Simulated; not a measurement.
# How many bands does the GW gap of SnSSe/SnSSe (1T multilayer) need?

How do accuracy and time trade against each other in G0W0 on SnSSe/SnSSe (1T multilayer)?

Calculated with an electronic-structure code; G0W0 on PBE, plane waves, PAW; PAW set soft_1.

## (1) Set-up

The cell holds 6 atoms: 2 Sn, 2 S and 2 Se. Its edges and angles: a = 3.754 Å, b = 3.754 Å, c = 41.200 Å, α = 90.0°, β = 90.0°, γ = 120.0°. Regions: layer 1 (SnSSe), 3 atoms (1 Sn, 1 S and 1 Se); layer 2 (SnSSe), 3 atoms (1 Sn, 1 S and 1 Se). Vacuum lies along c.

The structure was relaxed with PBE-D3(BJ). The runs that relaxed it are not among those shown. The Coulomb interaction is cut off across the vacuum.

## (2) 246 empty bands, screening to 36 eV

G0W0 replaces the xc potential by the self-energy, built once from these orbitals. Only a window of levels is corrected, while the sums run over the empty bands that the input names. This step takes PAW set soft_1 files.

input.yaml

```yaml
crystal:
  lattice:
    - [3.7538107982, 0.0, 0.0]
    - [-1.8769053991, 3.2508955122, 0.0]
    - [0.0, 0.0, 41.2]
  atoms:
    - { symbol: Sn, position: [0.0, 0.0, 0.4302469674] }
    - { symbol: S, position: [0.3333333333, 0.6666666667, 0.4656831609] }
    - { symbol: Se, position: [0.6666666667, 0.3333333333, 0.391043092] }
    - { symbol: Sn, position: [0.0, 0.0, 0.5735173922] }
    - { symbol: S, position: [0.3333333333, 0.6666666667, 0.608956908] }
    - { symbol: Se, position: [0.6666666667, 0.3333333333, 0.5343560143] }
  periodic: [true, true, false]
kpoints:
  mp_grid: { grid: [6, 6, 1] }
hamiltonian:
  xc: pbe
  pseudopotentials: { kind: paw, paw: { folder: soft_1 } }
scf:
  occupations: { method: fixed }
gw:
  n_empty_bands: 246
  ecut_chi: 36
  qp_bands: [v2, c2]
  qp_kpoints: band_edges
  screening: { model: contour_deformation }
```

Started as:

```sh
$ dft run input.yaml --threads 4 --pin off --max-ram 17510MiB --backend cpu --events-out ev --progress --plain --runs-dir out
```

Numbers of over 12 decimals in the logs are rounded to 6 here.

Output:

```text
Engine: dft, aarch64-unknown-linux-gnu
Pseudopotentials: kind: paw
Pseudopotential: Sn, paw, valence charge 14, recommended cutoff 420 eV (normal), soft_1/Sn.paw
Pseudopotential: S, paw, valence charge 6, recommended cutoff 420 eV (normal), soft_1/S.paw
Pseudopotential: Se, paw, valence charge 16, recommended cutoff 420 eV (normal), soft_1/Se.paw
Functional definition: PBE
  parameter kappa = 0.804
  parameter beta = 0.066725
  exchange = pbe_x(kappa = kappa, mu = beta*pi^2/3)
  correlation = pbe_c(beta = beta)
Crystal: 6 atoms, lattice volume = 502.774 Å³
Basis set: ecut = 420 eV, 9893 PW (Γ)
Bands: 44, of which v1, the nominal top of the filled ones, is band 36 counted from 1 (35 counted from 0)
Symmetry: 6 space group operations
Space group: P3m1 (ITA 156), of the structure as read, at distance tolerance 8.0e-5 Å
k-points: 7 of 36 (time reversal used)
Non-local potential: Sn, projectors of the file, l = 0: 2, l = 1: 2, l = 2: 2, l = 3: 1
Non-local potential: S, projectors of the file, l = 0: 2, l = 1: 2, l = 2: 1
Non-local potential: Se, projectors of the file, l = 0: 2, l = 1: 2, l = 2: 3, l = 3: 1
PAW form: soft (Blöchl's): semilocal exchange-correlation on the pseudo side does not see the compensation charge
PAW one-centre angular grid: Sn, 590 points (default); XC on 64 Gauss nodes
PAW one-centre angular grid: S, 110 points (default); XC on 64 Gauss nodes
PAW one-centre angular grid: Se, 590 points (default); XC on 64 Gauss nodes
Initial density: superposition of atomic densities (neutral atoms: chi_scale 0, normalization atom)
Initial wavefunctions: pseudopotential atomic-orbital guess
Functional: x = pbe(κ = 0.804, μ = 0.219515), c = pbe(β = 0.066725)
SCF iter   1: F=—  HF=-24793.675390 eV  |F-HF|=—  |Δ(HF+E_count)|=         —  Δρ=1.90e-2  dr2=2.94e0  ethr=3.10e-3  ⟨swp⟩=7.1  Hψ=1246  notcnv=0  defer=42
preconditioner: auto → Resta (q_TF=auto, 1.973 Å⁻¹)  ε∞=1.6  [insulator: Δε(μ)=1.154 eV  Ē_g=15.455 eV  n_scr=54 (ndim 8)  ℏωp=11.9 eV  f_vac=0.694  ε∞_Penn≈1.6  vacuum switching on, ρ_ref=1.7e-2 e/Å³]
SCF iter   2: F=—  HF=-24792.987475 eV  |F-HF|=—  |Δ(HF+E_count)|=   6.88e-1  Δρ=8.80e-3  dr2=1.19e0  ethr=3.10e-3  ⟨swp⟩=4.3  Hψ=664  notcnv=0  defer=42
SCF iter   3: F=—  HF=-24793.178873 eV  |F-HF|=—  |Δ(HF+E_count)|=   1.91e-1  Δρ=7.37e-3  dr2=3.96e0  ethr=1.66e-3  ⟨swp⟩=4.1  Hψ=603  notcnv=0  defer=41  recentre
SCF iter   4: F=—  HF=-24792.879813 eV  |F-HF|=—  |Δ(HF+E_count)|=   2.99e-1  Δρ=4.17e-3  dr2=1.20e-1  ethr=1.66e-3  ⟨swp⟩=3.6  Hψ=582  notcnv=0  defer=42
SCF iter   5: F=—  HF=-24792.875199 eV  |F-HF|=—  |Δ(HF+E_count)|=   4.61e-3  Δρ=1.15e-3  dr2=7.27e-3  ethr=1.67e-4  ⟨swp⟩=2.4  Hψ=470  notcnv=0  defer=42
SCF iter   6: F=—  HF=-24792.876054 eV  |F-HF|=—  |Δ(HF+E_count)|=   8.55e-4  Δρ=2.74e-4  dr2=9.01e-4  ethr=1.01e-5  ⟨swp⟩=3.6  Hψ=581  notcnv=0  defer=42
SCF iter   7: F=—  HF=-24792.876100 eV  |F-HF|=—  |Δ(HF+E_count)|=   4.60e-5  Δρ=1.18e-4  dr2=5.04e-4  ethr=1.25e-6  ⟨swp⟩=3.4  Hψ=589  notcnv=0  defer=42
SCF iter   8: F=—  HF=-24792.876077 eV  |F-HF|=—  |Δ(HF+E_count)|=   2.28e-5  Δρ=7.74e-5  dr2=2.03e-4  ethr=7.00e-7  ⟨swp⟩=2.4  Hψ=364  notcnv=0  defer=42
SCF iter   9: F=—  HF=-24792.876061 eV  |F-HF|=—  |Δ(HF+E_count)|=   1.56e-5  Δρ=3.63e-5  dr2=2.31e-5  ethr=2.83e-7  ⟨swp⟩=2.6  Hψ=380  notcnv=0  defer=42
SCF iter  10: F=—  HF=-24792.876062 eV  |F-HF|=—  |Δ(HF+E_count)|=   8.27e-7  Δρ=1.37e-5  dr2=2.96e-6  ethr=3.20e-8  ⟨swp⟩=2.6  Hψ=462  notcnv=0  defer=42
SCF iter  11: F=—  HF=-24792.876062 eV  |F-HF|=—  |Δ(HF+E_count)|=   2.48e-7  Δρ=3.80e-6  dr2=5.36e-7  ethr=4.11e-9  ⟨swp⟩=2.7  Hψ=448  notcnv=0  defer=42
SCF iter  12: F=-24792.876062 eV  HF=-24792.876062 eV  |F-HF|=8.33e-10  |Δ(HF+E_count)|=   1.74e-8  Δρ=1.71e-6  dr2=1.66e-8  ethr=1.39e-10  ⟨swp⟩=21.0  Hψ=2159  notcnv=0
SCF 1 converged in 12 iterations: F = -24792.876062 eV  dr2 = 1.66e-8
  greatest PAW one-centre occupation: 1.000 electrons in one spin orbital (limit 2), on the Se atom at site 5 (counted from 0), in its partial waves of l = 2
NSCF: frozen V_eff on 7 k-points
G₀W₀ screening: q 1/7
[... further progress lines ...]
SCF converged after 12 iterations
Free energy (F): -24792.876062 eV
Harris-Foulkes:  -24792.876062 eV  (|F-HF|=8.33e-10)
Internal energy: -24792.876062 eV  (E = F + TS)
E sigma→0 (E₀):  -24792.876062 eV
Fermi energy:    -6.116114 eV
--- Per-component energies (eV) ---
  E_band       = -1960.806640
  E_kinetic    = 768.237537
  E_local      = -262858.002046  (includes V_loc(G=0)·N_el)
  E_nonlocal   = -349.526501
  E_hartree    = 131015.849050
  E_xc         = -597.539324
  E_vxc        = -504.085399  (∫ρ·V_xc dr)
  E_paw        = -14220.597408  (= ΣΔE_a)
  E_vpaw       = -1049.136989  (= ΣTr[D̂ρ^β])
  E_aug_tail   = -0.000163  (compensation charges beyond the density's cutoff)
  E_ewald      = 121448.702794
  E_smearing   = -0.000000  (= −TS)
  E_closure    = -0.000000  (closes the sum)
  Σ components = -24792.876062   (vs F -24792.876062, Δ=0.00e0)
--- Band table (eV; the first three rows and the last of 7) ---
  k-point 0: bands = [... 32 lower, -6.2835, -6.2835, -6.1161, -6.1161, -4.6997, -3.9075, -2.9820, -2.7159, ... 4 higher]
  k-point 1: bands = [... 32 lower, -7.3090, -6.5489, -6.3870, -6.1633, -4.0116, -3.6980, -2.2186, -1.8497 (-1.8497°), ... 4 higher]
  k-point 2: bands = [... 32 lower, -7.2342, -6.7279, -6.6598, -6.3709, -4.8777, -4.4977, -1.9828, -1.6681, ... 4 higher]
  k-point 6: bands = [... 32 lower, -7.5736, -7.4115, -6.8464, -6.7219, -4.5349, -3.8686, -1.1266, -1.0185, ... 4 higher]
  ° read free of the cell's end (the report's vacuum.weakly_bound_levels)
--- G₀W₀: contour deformation, 7 samples at zero and on the imaginary axis and 2 off it, 36 q-points, 246 empty bands' worth ---
  eigenvalues of the whole cell's RPA ε∞ on this k-mesh (on a slab, of 1 + 4πα/V) = 1.2446, 3.9846, 3.9846; static W/v taken at q = 0 is 0.419428
  gw.qp_kpoints: band_edges: 6 of 7 stored k-points solved, in 1 pass; an edge of the gap read off the rows below is read off those points alone
    valence top: of the k-points left out ik 5 came nearest to being solved in a further pass, in band 36 (counted from 1, as in the quasiparticle table): it holds the edge there only if its correction is more favourable than any solved in that band by at least 0.539 eV; those differ by 0.083 eV
    conduction bottom: of the k-points left out ik 5 came nearest to being solved in a further pass, in band 37 (counted from 1, as in the quasiparticle table): it holds the edge there only if its correction is more favourable than any solved in that band by at least 0.815 eV; those differ by 0.186 eV
    ik  band        ε_KS         Σx   Σc(E_QP)       V_xc       Z   E_QP_lin       E_QP  E_QP is
     0    35     -6.1161   -17.6382     2.0153   -15.5677  0.7342    -6.1714    -6.1713  root
     0    36     -6.1161   -17.6382     2.0153   -15.5677  0.7342    -6.1714    -6.1713  root
     0    37     -4.6997   -11.5145    -2.6192   -14.9218  0.7657    -3.8911    -3.9117  root
     0    38     -3.9075   -11.6645    -2.8433   -15.3903  0.7529    -2.9936    -3.0250  root
     1    35     -6.3870   -17.6121     2.0765   -15.4686  0.7260    -6.4541    -6.4539  root
     1    36     -6.1633   -17.7049     2.0502   -15.6061  0.7306    -6.2119    -6.2118  root
     1    37     -4.0116   -11.7017    -2.8717   -15.4852  0.7436    -3.0652    -3.0998  root
     1    38     -3.6980   -11.8398    -2.9652   -15.7434  0.7378    -2.7208    -2.7597  root
     2    35     -6.6598   -17.5638     2.2009   -15.2622  0.7193    -6.7608    -6.7604  root
     2    36     -6.3709   -17.7022     2.1359   -15.4929  0.7253    -6.4445    -6.4442  root
     2    37     -4.8777   -11.0425    -2.6322   -14.4706  0.7527    -4.0581    -4.0818  root
     2    38     -4.4977   -10.7861    -2.8375   -14.4479  0.7493    -3.6456    -3.6735  root
     3    35     -6.7941   -17.5497     2.2591   -15.1748  0.7148    -6.9104    -6.9099  root
     3    36     -6.4840   -17.6972     2.1787   -15.4315  0.7224    -6.5712    -6.5709  root
     3    37     -5.3038   -10.9284    -2.5075   -14.1800  0.7548    -4.5404    -4.5597  root
     3    38     -4.9922   -11.0595    -2.5308   -14.3550  0.7532    -4.2078    -4.2276  root
     4    35     -6.7597   -17.1954     2.3235   -14.7253  0.7164    -6.9074    -6.9064  root
     4    36     -6.4003   -17.6904     2.2707   -15.3341  0.7245    -6.4861    -6.4859  root
     4    37     -4.0080   -11.8219    -2.9250   -15.6769  0.7354    -3.0363    -3.0780  root
     4    38     -3.8098   -11.7992    -2.9335   -15.6712  0.7354    -2.8293    -2.8713  root
     6    35     -6.8464   -17.5356     2.5179   -14.8792  0.7075    -6.9857    -6.9849  root
     6    36     -6.7219   -17.4052     2.2675   -15.0058  0.7208    -6.8544    -6.8538  root
     6    37     -4.5349   -10.8860    -2.7637   -14.4782  0.7463    -3.6800    -3.7064  root
     6    38     -3.8686   -11.4717    -3.0833   -15.4769  0.7288    -2.8945    -2.9466  root
```

Wall time 3.2 min (4 threads of Arm Neoverse V1, shared host); peak memory 3.2 GiB.

Reading the cycles: dr2 is the Hartree energy of the density residual (eV), the measure of convergence; HF is the Harris–Foulkes estimate of the energy, which meets the free energy F at convergence.

This step gave:

```
bands summed                                 : 282
plane waves in the screening matrix          : 227
q-points in the mesh                         : 36
G0W0 gap on the mesh                         : 1.612 eV
k of the valence top                         : 0, 0, 0
k of the conduction bottom                   : 0, -0.5, 0
starting gap on the mesh                     : 0.8123 eV
Z at the valence top                         : 0.7342
Z at the conduction bottom                   : 0.7548
least direct G0W0 gap on the computed points : 2.011 eV
```

The gap on the mesh goes from 0.81 eV to 1.61 eV, a correction of +0.80 eV. Between the two edge states, bare exchange in place of the xc potential would open the gap by 5.32 eV, and correlation takes back 4.52 eV.

## (3) 598 empty bands, screening to 65 eV

Another rung: the empty bands reach about as high as the screening cutoff, so the two stay in balance.

input.yaml, as its differences from that of step 2:

```diff
@@ -20,5 +20,6 @@
   occupations: { method: fixed }
+  convergence: { dr2_threshold: 1.0e-10 }
 gw:
-  n_empty_bands: 246
-  ecut_chi: 36
+  n_empty_bands: 598
+  ecut_chi: 65.0
   qp_bands: [v2, c2]
```

Output:

```text
[...]
Crystal: 6 atoms, lattice volume = 502.774 Å³
Basis set: ecut = 420 eV, 9893 PW (Γ)
Bands: 44, of which v1, the nominal top of the filled ones, is band 36 counted from 1 (35 counted from 0)
[... 1 set-up line as in the run before ...]
[...]
k-points: 7 of 36 (time reversal used)
[...]
SCF iter   1: F=—  HF=-24793.675390 eV  |F-HF|=—  |Δ(HF+E_count)|=         —  Δρ=1.90e-2  dr2=2.94e0  ethr=3.10e-3  ⟨swp⟩=7.1  Hψ=1246  notcnv=0  defer=42
[...]
SCF iter  16: F=-24792.876062 eV  HF=-24792.876062 eV  |F-HF|=5.82e-11  |Δ(HF+E_count)|=  8.37e-11  Δρ=3.66e-8  dr2=1.26e-11  ethr=1.00e-12  ⟨swp⟩=22.9  Hψ=2002  notcnv=0
SCF 1 converged in 16 iterations: F = -24792.876062 eV  dr2 = 1.26e-11
[...]
NSCF: frozen V_eff on 7 k-points
G₀W₀ screening: q 1/7
[... further progress lines ...]
SCF converged after 16 iterations
Free energy (F): -24792.876062 eV
[...]
Internal energy: -24792.876062 eV  (E = F + TS)
E sigma→0 (E₀):  -24792.876062 eV
Fermi energy:    -6.116154 eV
[...]
--- Band table (eV; the first three rows and the last of 7) ---
  k-point 0: bands = [... 32 lower, -6.2835, -6.2835, -6.1162, -6.1162, -4.6998, -3.9076, -2.9820, -2.7159, ... 4 higher]
  k-point 1: bands = [... 32 lower, -7.3090, -6.5489, -6.3870, -6.1634, -4.0116, -3.6980, -2.2187, -1.8498 (-1.8497°), ... 4 higher]
  k-point 2: bands = [... 32 lower, -7.2342, -6.7279, -6.6598, -6.3709, -4.8777, -4.4978, -1.9829, -1.6681, ... 4 higher]
  k-point 6: bands = [... 32 lower, -7.5736, -7.4115, -6.8464, -6.7220, -4.5349, -3.8686, -1.1266, -1.0185, ... 4 higher]
  ° read free of the cell's end (the report's vacuum.weakly_bound_levels)
[...]
0    35     -6.1162   -17.6382     1.7270   -15.5677  0.7273    -6.4637    -6.4597  root
     0    36     -6.1162   -17.6382     1.7270   -15.5677  0.7273    -6.4637    -6.4597  root
     0    37     -4.6998   -11.5145    -2.8813   -14.9217  0.7602    -4.1669    -4.1739  root
     0    38     -3.9076   -11.6645    -3.1337   -15.3902  0.7478    -3.3010    -3.3155  root
     1    35     -6.3870   -17.6121     1.8007   -15.4686  0.7190    -6.7339    -6.7297  root
     1    36     -6.1634   -17.7049     1.7682   -15.6061  0.7235    -6.4976    -6.4939  root
     1    37     -4.0116   -11.7017    -3.1760   -15.4852  0.7380    -3.3908    -3.4040  root
     1    38     -3.6980   -11.8399    -3.2723   -15.7434  0.7320    -3.0518    -3.0668  root
[...]
6    35     -6.8464   -17.5356     2.2725   -14.8793  0.7010    -7.2368    -7.2302  root
     6    36     -6.7220   -17.4052     2.0138   -15.0059  0.7144    -7.1138    -7.1075  root
     6    37     -4.5349   -10.8861    -3.0425   -14.4782  0.7411    -3.9756    -3.9853  root
     6    38     -3.8686   -11.4717    -3.3762   -15.4769  0.7235    -3.2170    -3.2396  root
```

Wall time 19 min (4 threads); peak memory 8.1 GiB.

Numbers from this step:

| Property | Result |
| --- | --- |
| bands summed | 634 |
| plane waves in the screening matrix | 637 |
| q-points in the mesh | 36 |
| G0W0 gap on the mesh | 1.632 eV |
| k of the valence top | 0, 0, 0 |
| k of the conduction bottom | 0, -0.5, 0 |
| starting gap on the mesh | 0.8123 eV |
| Z at the valence top | 0.7273 |
| Z at the conduction bottom | 0.7498 |
| least direct G0W0 gap on the computed points | 2.007 eV |

Against the run with 6×6×1 mesh, 246 empty bands, screening to 36 eV, PAW set soft_1 files, the gap moves by +0.02 eV.

## (4) The runs together

Times are wall times on 4 threads of Arm Neoverse V1, shared host, good to a factor of about two.

| mesh | files | frequency | bands summed | cutoff (eV) | start (eV) | G0W0 (eV) | time | host memory (GiB) |
| --- | --- | --- | --- | --- | --- | --- | --- | --- |
| 6×6×1 | PAW set soft_1 | contour deformation | 282 | 36 | 0.812 | 1.612 | 3.2 min | 3.2 |
| 6×6×1 | PAW set soft_1 | contour deformation | 634 | 65 | 0.812 | 1.632 | 19 min | 8.1 |

How the two edges are built up, in eV (the quasiparticle level is the starting level plus Σx plus Σc less Vxc):

| run | edge | start | Σx | Σc | Vxc | Z | QP |
| --- | --- | --- | --- | --- | --- | --- | --- |
| 282 bands | valence top | -6.12 | -17.64 | 2.02 | -15.57 | 0.73 | -6.17 |
| 282 bands | conduction bottom | -5.30 | -10.93 | -2.51 | -14.18 | 0.75 | -4.56 |
| 634 bands | valence top | -6.12 | -17.64 | 1.73 | -15.57 | 0.73 | -6.46 |
| 634 bands | conduction bottom | -5.30 | -10.93 | -2.78 | -14.18 | 0.75 | -4.83 |

## (5) Results

| Quantity | Value |
| --- | --- |
| 282 bands, 36 eV | 1.612 eV |
| 634 bands, 65 eV | 1.632 eV |
| estimated limit in bands and cutoff | 1.65 eV |
| mesh and start | 6×6×1, PBE |

What this shows: A line in one over the bands through the two rungs gives 1.65 eV, +0.02 eV from the top rung; with two points alone it is an unchecked estimate. The rungs stand 0.04 eV (282 bands) and 0.02 eV (634 bands) from it. From 282 to 634 bands the gap moves by +0.02 eV while the time grows 5.7-fold. Σc changes by −0.29 eV at the valence top and −0.27 eV at the conduction bottom, so the levels themselves move more than the gap between them. The mesh in the plane is coarse for a sheet; gap and any exciton binding can still move on denser ones. The many-body steps are scalar-relativistic: spin-orbit coupling is not in them.

[Paths, hosts, dates, memory and timing lines, banners, echoed tables and standing remarks are left out of the program output.]

[Logs are printed without paths, hosts, clocks, repeated set-up lines and the standing remarks that a program may print on its own settings, such as how far it seeks lower states.]

[Runs of the session that timed out or met a known fault of the program may be left out.]

[Cells called generated may have been cut or substituted from an entry of the Crystallography Open Database or the Materials Project.]

[Hosts, paths, dates, database ids (printed as entryN), source tags and the programs' standing remarks are cut or masked in the printed files.]
